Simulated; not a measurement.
# Simulated STM of HfGe2N4, 3 layers, AA'

Aim: Tersoff-Hamann images and vacuum spectra of HfGe2N4, 3 layers, AA'.

Main program and level: unnamed code; plane-wave DFT, PBE-D3(BJ), built-in PAW, in the first sound run; inputs show where later runs differ.

## (1) The structure

The cell holds 21 atoms: 12 N, 6 Ge and 3 Hf. Its edges and angles: a = 3.020 Å, b = 3.020 Å, c = 90.241 Å, α = 90.0°, β = 90.0°, γ = 120.0°. Vacuum lies along c.

Coordinates:

```cif
data_structure
_symmetry_space_group_name_H-M 'P 1'
_symmetry_Int_Tables_number 1
_cell_length_a 3.0200
_cell_length_b 3.0200
_cell_length_c 90.2409
_cell_angle_alpha 90.000
_cell_angle_beta 90.000
_cell_angle_gamma 120.000
_cell_volume 712.77
loop_
_atom_site_label
_atom_site_type_symbol
_atom_site_fract_x
_atom_site_fract_y
_atom_site_fract_z
_atom_site_occupancy
N1 N 0.00000 0.00000 0.33577 1
Ge2 Ge 0.33333 0.66667 0.34228 1
N3 N 0.33333 0.66667 0.36267 1
Hf4 Hf 0.00000 0.00000 0.37869 1
N5 N 0.33333 0.66667 0.39471 1
Ge6 Ge 0.33333 0.66667 0.41510 1
N7 N 0.00000 0.00000 0.42162 1
N8 N 0.33333 0.66667 0.45708 1
Ge9 Ge 0.00000 0.00000 0.46359 1
N10 N 0.00000 0.00000 0.48398 1
Hf11 Hf 0.33333 0.66667 0.50000 1
N12 N 0.00000 0.00000 0.51602 1
Ge13 Ge 0.00000 0.00000 0.53641 1
N14 N 0.33333 0.66667 0.54292 1
N15 N 0.00000 0.00000 0.57838 1
Ge16 Ge 0.33333 0.66667 0.58490 1
N17 N 0.33333 0.66667 0.60529 1
Hf18 Hf 0.00000 0.00000 0.62131 1
N19 N 0.33333 0.66667 0.63733 1
Ge20 Ge 0.33333 0.66667 0.65772 1
N21 N 0.00000 0.00000 0.66423 1
```

## (2) Relaxing the slab

The starting cell is a guess, so the in-plane lattice and the atoms are relaxed first, with the slab cut off from its images along the normal.

Input file input.yaml:

```yaml
crystal:
  lattice:
    - [3.02, 0.0, 0.0]
    - [-1.51, 2.6153967194, 0.0]
    - [0.0, 0.0, 90.2408743473]
  atoms:
    - { symbol: "N", position: [0.0, 0.0, 0.3357680233] }
    - { symbol: Ge, position: [0.3333333333, 0.6666666667, 0.3422813038] }
    - { symbol: "N", position: [0.3333333333, 0.6666666667, 0.3626711771] }
    - { symbol: Hf, position: [0.0, 0.0, 0.3786917991] }
    - { symbol: "N", position: [0.3333333333, 0.6666666667, 0.394712421] }
    - { symbol: Ge, position: [0.3333333333, 0.6666666667, 0.4151022944] }
    - { symbol: "N", position: [0.0, 0.0, 0.4216155749] }
    - { symbol: "N", position: [0.3333333333, 0.6666666667, 0.4570762242] }
    - { symbol: Ge, position: [0.0, 0.0, 0.4635895047] }
    - { symbol: "N", position: [0.0, 0.0, 0.4839793781] }
    - { symbol: Hf, position: [0.3333333333, 0.6666666667, 0.5] }
    - { symbol: "N", position: [0.0, 0.0, 0.5160206219] }
    - { symbol: Ge, position: [0.0, 0.0, 0.5364104953] }
    - { symbol: "N", position: [0.3333333333, 0.6666666667, 0.5429237758] }
    - { symbol: "N", position: [0.0, 0.0, 0.5783844251] }
    - { symbol: Ge, position: [0.3333333333, 0.6666666667, 0.5848977056] }
    - { symbol: "N", position: [0.3333333333, 0.6666666667, 0.605287579] }
    - { symbol: Hf, position: [0.0, 0.0, 0.6213082009] }
    - { symbol: "N", position: [0.3333333333, 0.6666666667, 0.6373288229] }
    - { symbol: Ge, position: [0.3333333333, 0.6666666667, 0.6577186962] }
    - { symbol: "N", position: [0.0, 0.0, 0.6642319767] }
  periodic: [true, true, false]
kpoints:
  mp_grid: { grid: [11, 11, 1] }
hamiltonian:
  xc: pbe
  dispersion: d3bj
scf:
  occupations: { method: fermi_dirac, width: 0.05 }
  convergence: { dr2_threshold: 1.0e-09 }
relax:
  f_tol: 0.015
  max_steps: 90
  cell: {}
output:
  write_potential: true
  write_density: true
  volumetric_format: npy
```

Command:

```
$ dft run input.yaml --threads 4 --pin off --max-ram 12288MiB --backend cpu --events-out ev --progress --plain --runs-dir out
```

Numbers of over 12 decimals in the logs are rounded to 6 here.

The log of the run:

```text
Warning: relax.cell: scf.convergence.dr2_threshold = 1e-9 eV is looser than the 1.33638885369e-10 eV advised for a relaxation that steers and ends on the stress (1e-10 eV for each atom of the cell: 21, times the square of relax.cell.stress_2d_tol = 0.05 N/m over 39.6 Å (the atoms' height at the walk's start and 5 Å past either face), 1.261e-2 GPa, over a crystal's default 0.05). What an SCF threshold leaves in a stress goes as its square root, and in the free energy as the threshold itself, and one threshold admits the most on a small cell: [figures from the program's tests cut] Set scf.convergence.dr2_threshold to 1.33638885369e-10 eV or tighter. [rest of the remark cut]
Engine: dft, aarch64-unknown-linux-gnu
Pseudopotentials: kind: paw
Pseudopotential: N, paw, valence charge 5, recommended cutoff 420 eV (normal), N.paw
Pseudopotential: Ge, paw, valence charge 14, recommended cutoff 420 eV (normal), Ge.paw
Pseudopotential: Hf, paw, valence charge 26, recommended cutoff 420 eV (normal), Hf.paw
Functional definition: PBE
  parameter kappa = 0.804
  parameter beta = 0.066725
  exchange = pbe_x(kappa = kappa, mu = beta*pi^2/3)
  correlation = pbe_c(beta = beta)
Crystal: 21 atoms, lattice volume = 712.767 Å³
Basis set: ecut = 420 eV, 13669 PW (Γ), exchange–correlation on 48×48×1250 points (8 copies of the dense FFT grid, shifted against one another)
Bands: 134, of which v1, the nominal top of the filled ones, is band 111 counted from 1 (110 counted from 0)
Symmetry: 12 space group operations
Space group: P-6m2 (ITA 187), of the structure as read, at distance tolerance 8.9e-5 Å
k-points: 16 of 121 (time reversal used)
Non-local potential: N, projectors of the file, l = 0: 2, l = 1: 2, l = 2: 1
Non-local potential: Ge, projectors of the file, l = 0: 2, l = 1: 2, l = 2: 3, l = 3: 1
Non-local potential: Hf, projectors of the file, l = 0: 3, l = 1: 2, l = 2: 2, l = 3: 3
PAW form: soft (Blöchl's): semilocal exchange-correlation on the pseudo side does not see the compensation charge
PAW one-centre angular grid: N, 110 points (default); XC on 64 Gauss nodes
PAW one-centre angular grid: Ge, 590 points (default); XC on 64 Gauss nodes
PAW one-centre angular grid: Hf, 590 points (default); XC on 64 Gauss nodes
Initial density: superposition of atomic densities (neutral atoms: chi_scale 0, normalization atom), corrected by the library's trained network
Initial wavefunctions: pseudopotential atomic-orbital guess
Functional: x = pbe(κ = 0.804, μ = 0.219515), c = pbe(β = 0.066725)
SCF iter   1: F=—  HF=-77551.870444 eV  |F-HF|=—  |Δ(HF+E_count)|=         —  Δρ=5.23e-3  dr2=2.49e-1  ethr=1.77e-3  ⟨swp⟩=10.8  Hψ=12446  notcnv=0  defer=187
preconditioner: auto → Resta (q_TF=auto, 2.246 Å⁻¹)  ε∞=2.1  [insulator: Δε(μ)=0.840 eV  Ē_g=19.489 eV  σ=0.050 eV  W_gap=1.00  n_scr=64 (ndim 8)  ℏωp=20.4 eV  f_vac=0.643  D(μ)=0.00/eV (n_scr^D=0)  ε∞_Penn≈2.1  vacuum switching on, ρ_ref=2.8e-2 e/Å³]
SCF iter   2: F=—  HF=-77551.862604 eV  |F-HF|=—  |Δ(HF+E_count)|=   7.84e-3  Δρ=3.69e-3  dr2=2.06e-1  ethr=1.12e-4  ⟨swp⟩=3.6  Hψ=5373  notcnv=0  defer=212
preconditioner: auto → LDOS  [insulator: Δε(μ)=0.575 eV  Ē_g=19.479 eV  σ=0.050 eV  W_gap=0.99  n_scr=64 (ndim 8)  ℏωp=20.4 eV  f_vac=0.643  D(μ)=0.02/eV (n_scr^D=2)  ε∞_Penn≈2.1  β→1.0]
SCF iter   3: F=—  HF=-77551.845030 eV  |F-HF|=—  |Δ(HF+E_count)|=   1.76e-2  Δρ=1.07e-3  dr2=3.84e-2  ethr=9.27e-5  ⟨swp⟩=3.1  Hψ=3582  notcnv=0  defer=212
SCF iter   4: F=—  HF=-77551.845372 eV  |F-HF|=—  |Δ(HF+E_count)|=   3.43e-4  Δρ=8.83e-4  dr2=1.73e-2  ethr=1.73e-5  ⟨swp⟩=3.2  Hψ=3876  notcnv=0  defer=212
SCF iter   5: F=—  HF=-77551.843400 eV  |F-HF|=—  |Δ(HF+E_count)|=   1.97e-3  Δρ=3.28e-4  dr2=1.73e-3  ethr=7.78e-6  ⟨swp⟩=2.4  Hψ=2776  notcnv=0  defer=212
SCF iter   6: F=—  HF=-77551.843450 eV  |F-HF|=—  |Δ(HF+E_count)|=   5.03e-5  Δρ=1.01e-4  dr2=2.31e-4  ethr=7.80e-7  ⟨swp⟩=2.9  Hψ=4246  notcnv=0  defer=212
SCF iter   7: F=—  HF=-77551.843452 eV  |F-HF|=—  |Δ(HF+E_count)|=   1.59e-6  Δρ=7.30e-5  dr2=1.86e-4  ethr=1.04e-7  ⟨swp⟩=3.5  Hψ=4654  notcnv=0  defer=212
SCF iter   8: F=—  HF=-77551.843441 eV  |F-HF|=—  |Δ(HF+E_count)|=   1.09e-5  Δρ=3.58e-5  dr2=7.17e-5  ethr=8.38e-8  ⟨swp⟩=2.9  Hψ=3223  notcnv=0  defer=212
SCF iter   9: F=—  HF=-77551.843329 eV  |F-HF|=—  |Δ(HF+E_count)|=   1.12e-4  Δρ=2.44e-5  dr2=5.78e-5  ethr=3.23e-8  ⟨swp⟩=3.4  Hψ=4322  notcnv=0  defer=212
SCF iter  10: F=—  HF=-77551.843322 eV  |F-HF|=—  |Δ(HF+E_count)|=   6.35e-6  Δρ=1.66e-5  dr2=3.37e-5  ethr=2.60e-8  ⟨swp⟩=2.7  Hψ=2638  notcnv=0  defer=212
SCF iter  11: F=—  HF=-77551.843311 eV  |F-HF|=—  |Δ(HF+E_count)|=   1.11e-5  Δρ=1.13e-5  dr2=5.24e-6  ethr=1.52e-8  ⟨swp⟩=2.9  Hψ=2835  notcnv=0  defer=212
SCF iter  12: F=—  HF=-77551.843181 eV  |F-HF|=—  |Δ(HF+E_count)|=   1.30e-4  Δρ=6.45e-6  dr2=8.32e-7  ethr=2.36e-9  ⟨swp⟩=3.1  Hψ=3472  notcnv=0  defer=212
SCF iter  13: F=—  HF=-77551.843181 eV  |F-HF|=—  |Δ(HF+E_count)|=   1.33e-7  Δρ=3.87e-6  dr2=1.50e-7  ethr=3.75e-10  ⟨swp⟩=3.1  Hψ=4214  notcnv=0  defer=212
SCF iter  14: F=—  HF=-77551.843181 eV  |F-HF|=—  |Δ(HF+E_count)|=   4.66e-8  Δρ=1.61e-6  dr2=1.56e-8  ethr=6.78e-11  ⟨swp⟩=3.1  Hψ=4027  notcnv=0  defer=212
SCF iter  15: F=—  HF=-77551.843181 eV  |F-HF|=—  |Δ(HF+E_count)|=   4.81e-8  Δρ=7.12e-7  dr2=5.31e-9  ethr=7.01e-12  ⟨swp⟩=3.9  Hψ=5118  notcnv=0  defer=212
SCF iter  16: F=-77551.843181 eV  HF=-77551.843181 eV  |F-HF|=6.11e-9  |Δ(HF+E_count)|=   4.80e-9  Δρ=2.80e-7  dr2=5.82e-10  ethr=1.00e-12  ⟨swp⟩=10.2  Hψ=19046  notcnv=0
SCF 1 converged in 16 iterations: F = -77551.843181 eV  dr2 = 5.82e-10
  greatest PAW one-centre occupation: 0.999 electrons in one spin orbital (limit 2), on the Ge atom at site 1 (counted from 0), in its partial waves of l = 2
relax step   1: F+E_penalty+E_count = -77551.84318144 eV  Δ(F+E_penalty+E_count) = +0.000e0 eV  max|allowed force component| = 4.088e0 eV/Å  Δτ_max = 0.0000 Å  P = +51.505 N/m  Ω = 712.767 Å³  fix = [c, alpha, beta]  reactions: c +0.000 N/m  (16 SCF iters, accepted)
Crystal: 21 atoms, lattice volume = 743.653 Å³
Basis set: ecut = 420 eV, 14437 PW (Γ), exchange–correlation on 48×48×1250 points (8 copies of the dense FFT grid, shifted against one another)
Initial density: handed on by an earlier stage of this run
Initial wavefunctions: those handed on with the density
iter 1 solved again at ethr=1.52e-3 eV; its pass at ethr=3.10e-3 eV (dr2=3.37e0 eV) is discarded
SCF iter   1: F=—  HF=-77555.994458 eV  |F-HF|=—  |Δ(HF+E_count)|=         —  Δρ=2.05e-2  dr2=3.38e0  ethr=1.52e-3  ⟨swp⟩=5.9  Hψ=13351  notcnv=0  defer=28
[...]
preconditioner: auto → Resta (q_TF=auto, 2.218 Å⁻¹)  ε∞=2.0  [insulator: Δε(μ)=1.218 eV  Ē_g=19.392 eV  σ=0.050 eV  W_gap=1.00  n_scr=62 (ndim 8)  ℏωp=19.7 eV  f_vac=0.668  D(μ)=0.00/eV (n_scr^D=0)  ε∞_Penn≈2.0  vacuum switching on, ρ_ref=2.7e-2 e/Å³]
SCF iter   2: F=—  HF=-77555.719744 eV  |F-HF|=—  |Δ(HF+E_count)|=   5.14e-3  Δρ=6.81e-5  dr2=8.40e-7  ethr=1.38e-9  ⟨swp⟩=4.1  Hψ=5869  notcnv=0
SCF iter   3: F=—  HF=-77555.723095 eV  |F-HF|=—  |Δ(HF+E_count)|=   3.35e-3  Δρ=1.03e-5  dr2=6.20e-7  ethr=3.78e-10  ⟨swp⟩=4.6  Hψ=5842  notcnv=0
SCF iter   4: F=—  HF=-77555.723272 eV  |F-HF|=—  |Δ(HF+E_count)|=   1.77e-4  Δρ=1.58e-6  dr2=6.40e-8  ethr=2.79e-10  ⟨swp⟩=2.8  Hψ=4005  notcnv=0  defer=2
SCF iter   5: F=—  HF=-77555.723280 eV  |F-HF|=—  |Δ(HF+E_count)|=   7.31e-6  Δρ=3.74e-7  dr2=3.79e-9  ethr=2.88e-11  ⟨swp⟩=3.8  Hψ=4684  notcnv=0  defer=2
iter 6 met the thresholds in force, and the SCF goes on: an eigenvalue changes by 1.58 meV, over its tolerance of 1.16 meV (output.eigenvalues, Limitations)
SCF iter   6: F=-77555.723280 eV  HF=-77555.723280 eV  |F-HF|=1.47e-7  |Δ(HF+E_count)|=   2.56e-7  Δρ=2.20e-7  dr2=5.60e-10  ethr=1.00e-12  ⟨swp⟩=22.3  Hψ=19801  notcnv=0
SCF iter   7: F=-77555.723280 eV  HF=-77555.723280 eV  |F-HF|=4.14e-8  |Δ(HF+E_count)|=   9.32e-8  Δρ=9.10e-8  dr2=1.09e-10  ethr=1.00e-12  ⟨swp⟩=10.0  Hψ=15145  notcnv=0
SCF 14 converged in 7 iterations: F = -77555.723280 eV  dr2 = 1.09e-10
relax step  14: F+E_penalty+E_count = -77555.72328011 eV  Δ(F+E_penalty+E_count) = -1.905e-3 eV  max|allowed force component| = 2.717e-4 eV/Å  Δτ_max = 0.0000 Å  P = +0.007 N/m  Ω = 768.976 Å³  fix = [c, alpha, beta]  reactions: c +0.000 N/m  stress off target by 7.04e-3 N/m on what of the cell is left free  SCF on the basis re-selected at this cell (its energy is not comparable with the rows above)  (7 SCF iters)
basis re-selected at this cell: Δ(F+E_penalty+E_count) = -1.905e-3 eV, ΔP = +0.011 N/m vs the last step (what re-selecting the basis moved, of the pressure what is left beyond the Pulay correction that the steps carried, after the strain that the cell walked since its last selection, with what the two solves' SCF thresholds leave and, on support functions, any second-order correction that the steps lacked; it is no m [...]
WARN: The output density's exchange-correlation potential varies sharply where the density is thin. Do not read a vacuum level from v_tot or v_xc, or from such a field of the output density. On a cell that repeats whose density bears no net charge and no dipole along the vacuum's axis use v_es (v_loc + v_h of the components); under efield.dipole_correction with no amplitude use v_es + v_field, which holds any externa [...]
SCF converged after 7 iterations
an eigenvalue changed by more than its tolerance at an iteration that met the thresholds in force, so the SCF went on 1 time: the last check found none over its tolerance
Free energy (F): -77555.723280 eV
Harris-Foulkes:  -77555.723280 eV  (|F-HF|=4.14e-8)
Internal energy: -77555.723280 eV  (E = F + TS)
E sigma→0 (E₀):  -77555.723280 eV
Entropy (-TS):   -0.000000 eV (-0.000 meV/atom)
Fermi energy:    -5.811433 eV
--- Per-component energies (eV) ---
  E_band       = -4863.535476
  E_kinetic    = 3512.611117
  E_local      = -6762398.949076  (includes V_loc(G=0)·N_el)
  E_nonlocal   = -642.389079
  E_hartree    = 3377326.966265
  E_xc         = -2074.420873
  E_vxc        = -2103.943199  (∫ρ·V_xc dr)
  E_paw        = -34457.056951  (= ΣΔE_a)
  E_vpaw       = 2115.186704  (= ΣTr[D̂ρ^β])
  E_aug_tail   = 0.003056  (compensation charges beyond the density's cutoff)
  E_ewald      = 3341182.689107
  E_disp       = -5.176846  (pairwise vdW)
  E_smearing   = -0.000000  (= −TS)
  E_closure    = -0.000000  (closes the sum)
  Σ components = -77555.723280   (vs F -77555.723280, Δ=0.00e0)
--- Forces (eV/Å), atoms counted from 1 ---
  atom   1  N     -0.00000000    -0.00000000     0.00023551
  atom   2  Ge     0.00000000     0.00000000    -0.00003088
  atom   3  N     -0.00000000    -0.00000000     0.00025363
  atom   4  Hf    -0.00000000    -0.00000000    -0.00018266
  atom   5  N     -0.00000000    -0.00000000     0.00027171
  atom   6  Ge     0.00000000     0.00000000    -0.00004897
  atom   7  N     -0.00000000    -0.00000000     0.00017832
  atom   8  N      0.00000000     0.00000000    -0.00005175
  atom   9  Ge    -0.00000000    -0.00000000     0.00012121
  atom  10  N      0.00000000     0.00000000    -0.00003625
  atom  11  Hf     0.00000000     0.00000000     0.00000000
  atom  12  N      0.00000000     0.00000000     0.00003625
  atom  13  Ge    -0.00000000    -0.00000000    -0.00012121
  atom  14  N      0.00000000     0.00000000     0.00005175
  atom  15  N     -0.00000000    -0.00000000    -0.00017832
  atom  16  Ge     0.00000000     0.00000000     0.00004897
  atom  17  N     -0.00000000    -0.00000000    -0.00027171
  atom  18  Hf    -0.00000000    -0.00000000     0.00018266
  atom  19  N     -0.00000000    -0.00000000    -0.00025363
  atom  20  Ge     0.00000000     0.00000000     0.00003088
  atom  21  N     -0.00000000    -0.00000000    -0.00023551
  max |Σ_I F_I| component: 1.15e-15 eV/Å
--- 2D stress c σ (N/m, compression-positive) ---
        0.007037       0.000000       0.000000
        0.000000       0.007037       0.000000
        0.000000       0.000000       0.000000
  P = ½ c Tr σ = 0.0070 N/m
--- Band table (eV; the first three rows and the last of 16) ---
  k-point 0: bands = [... 107 lower, -7.3682, -7.3682, -6.9248, -6.4819, -5.2520, -5.0809, -4.9029, -4.1521, ... 19 higher]
  k-point 1: bands = [... 107 lower, -7.4694, -7.0947, -6.7836, -6.4696, -4.6730, -4.5538, -4.4198, -3.6786, ... 19 higher]
  k-point 2: bands = [... 107 lower, -7.6079, -7.0757, -6.8484, -6.6508, -4.1455, -4.1308, -4.1305, -3.3578, ... 19 higher]
  k-point 15: bands = [... 107 lower, -7.5274, -6.9415, -6.8649, -6.8334, -4.3218, -4.3122, -4.3122, -1.6849, ... 19 higher]
  the weakly bound empty levels are not read free of the cell's end (no_gap_told)
--- Relaxed structure (12 steps of the walk, 11 accepted, 2 SCFs on fresh bases) ---
  F+E_penalty+E_count = -77555.72328011 eV   max|allowed force component| = 2.717e-4 eV/Å   (the final SCF, on the basis selected at the relaxed cell)
  cell:  # Å, volume = 768.9762 Å³
    - [3.136819, 0, 0.0]
    - [-1.568410, 2.716565, 0.0]
    - [0.0, 0.0, 90.2408743473]
  atoms:
    - { symbol: N, position: [1.0573552615323469e-17, -1.6573624137598715e-17, 0.350014] }
    - { symbol: Ge, position: [0.333333, 0.666667, 0.356400] }
    - { symbol: N, position: [0.333333, 0.666667, 0.377119] }
    - { symbol: Hf, position: [1.0573552615323457e-17, -1.6573624137598734e-17, 0.390617] }
    - { symbol: N, position: [0.333333, 0.666667, 0.404106] }
    - { symbol: Ge, position: [0.333333, 0.666667, 0.424804] }
    - { symbol: N, position: [1.057355261532355e-17, -1.6573624137598715e-17, 0.431013] }
    - { symbol: N, position: [0.333333, 0.666667, 0.459607] }
    - { symbol: Ge, position: [1.0573552615324408e-17, -1.657362413759852e-17, 0.465812] }
    - { symbol: N, position: [1.0573552615324517e-17, -1.657362413759845e-17, 0.486511] }
    - { symbol: Hf, position: [0.333333, 0.666667, 0.500000] }
    - { symbol: N, position: [1.0573552615324518e-17, -1.6573624137598465e-17, 0.513489] }
    - { symbol: Ge, position: [1.057355261532442e-17, -1.657362413759852e-17, 0.534188] }
    - { symbol: N, position: [0.333333, 0.666667, 0.540393] }
    - { symbol: N, position: [1.0573552615323579e-17, -1.6573624137598693e-17, 0.568987] }
    - { symbol: Ge, position: [0.333333, 0.666667, 0.575196] }
    - { symbol: N, position: [0.333333, 0.666667, 0.595894] }
    - { symbol: Hf, position: [1.057355261532346e-17, -1.6573624137598734e-17, 0.609383] }
    - { symbol: N, position: [0.333333, 0.666667, 0.622881] }
    - { symbol: Ge, position: [0.333333, 0.666667, 0.643600] }
    - { symbol: N, position: [1.057355261532347e-17, -1.6573624137598718e-17, 0.649986] }
```

Wall time 24 min (4 threads of Arm Neoverse V1, shared host); peak memory 3 GiB.

Step by step:

| step | energy less that of the first step (eV) | largest force component (eV/Å) | volume (Å³) |
| --- | --- | --- | --- |
| 1 | 0.0000 | 4.0876 | 712.77 |
| 2 | -3.3775 | 0.4124 | 743.65 |
| 3 | -3.5924 | 0.2731 | 760.95 |
| 4 | -3.6473 | 0.0849 | 762.49 |
| 5 | -3.6947 | 0.1622 | 765.38 |
| 6 | -3.7422 | 0.1169 | 765.85 |
| 7 | -3.7789 | 0.0510 | 765.96 |
| 8 | -3.7903 | 0.0361 | 766.60 |
| 9 | -3.7805 | 0.1396 | 767.40 |
| 10 | -3.7905 | 0.0017 | 767.15 |
| 11* | -3.8789 | 0.0047 | 767.15 |
| 12 | -3.8784 | 0.0020 | 768.74 |
| 13 | -3.8782 | 0.0004 | 768.98 |
| 14* | -3.8801 | 0.0003 | 768.98 |

Relaxation steps marked * repeat the geometry before them on a plane-wave basis chosen anew for their cell, so energy and pressure can jump there. Relaxation step 9 was tried and not accepted.

Forces are held to the 12 operations that the run works with; a distortion that breaks them can't arise in this run.

| cell as run | before | after | change |
| --- | --- | --- | --- |
| a (Å) | 3.020 | 3.137 | +3.9 % |
| b (Å) | 3.020 | 3.137 | +3.9 % |

The atoms that moved most (Å, along periodic axes as changes of fractional coordinates times the final cell, across vacuum about the mean position):

| atom | dx | dy | dz | length |
| --- | --- | --- | --- | --- |
| N3 | 0.000 | 0.000 | 1.304 | 1.304 |
| N19 | 0.000 | 0.000 | -1.304 | 1.304 |
| N1 | 0.000 | 0.000 | 1.286 | 1.286 |
| N21 | 0.000 | 0.000 | -1.286 | 1.286 |
| Ge2 | 0.000 | 0.000 | 1.274 | 1.274 |
| Ge20 | 0.000 | 0.000 | -1.274 | 1.274 |
| Hf4 | 0.000 | 0.000 | 1.076 | 1.076 |
| Hf18 | 0.000 | 0.000 | -1.076 | 1.076 |

Final coordinates:

```xyz
21
Lattice="3.1368 0.0000 0.0000 -1.5684 2.7166 0.0000 0.0000 0.0000 90.2409" Properties=species:S:1:pos:R:3
N     0.0000    0.0000   31.5856
Ge    0.0000    1.8110   32.1618
N     0.0000    1.8110   34.0316
Hf    0.0000    0.0000   35.2496
N     0.0000    1.8110   36.4668
Ge    0.0000    1.8110   38.3346
N     0.0000    0.0000   38.8950
N     0.0000    1.8110   41.4754
Ge    0.0000    0.0000   42.0353
N     0.0000    0.0000   43.9032
Hf    0.0000    1.8110   45.1204
N     0.0000    0.0000   46.3377
Ge    0.0000    0.0000   48.2056
N     0.0000    1.8110   48.7655
N     0.0000    0.0000   51.3459
Ge    0.0000    1.8110   51.9062
N     0.0000    1.8110   53.7740
Hf    0.0000    0.0000   54.9913
N     0.0000    1.8110   56.2093
Ge    0.0000    1.8110   58.0791
N     0.0000    0.0000   58.6553
```

The lattice constant a goes from 3.020 to 3.137 Å.

(Continued in part 2 of 4.)

[Logs are printed without paths, hosts, clocks, repeated set-up lines and the standing remarks that a program may print on its own settings, such as how far it seeks lower states.]

[Hosts, paths, dates, database ids (printed as entryN), source tags and the programs' standing remarks are cut or masked in the printed files.]
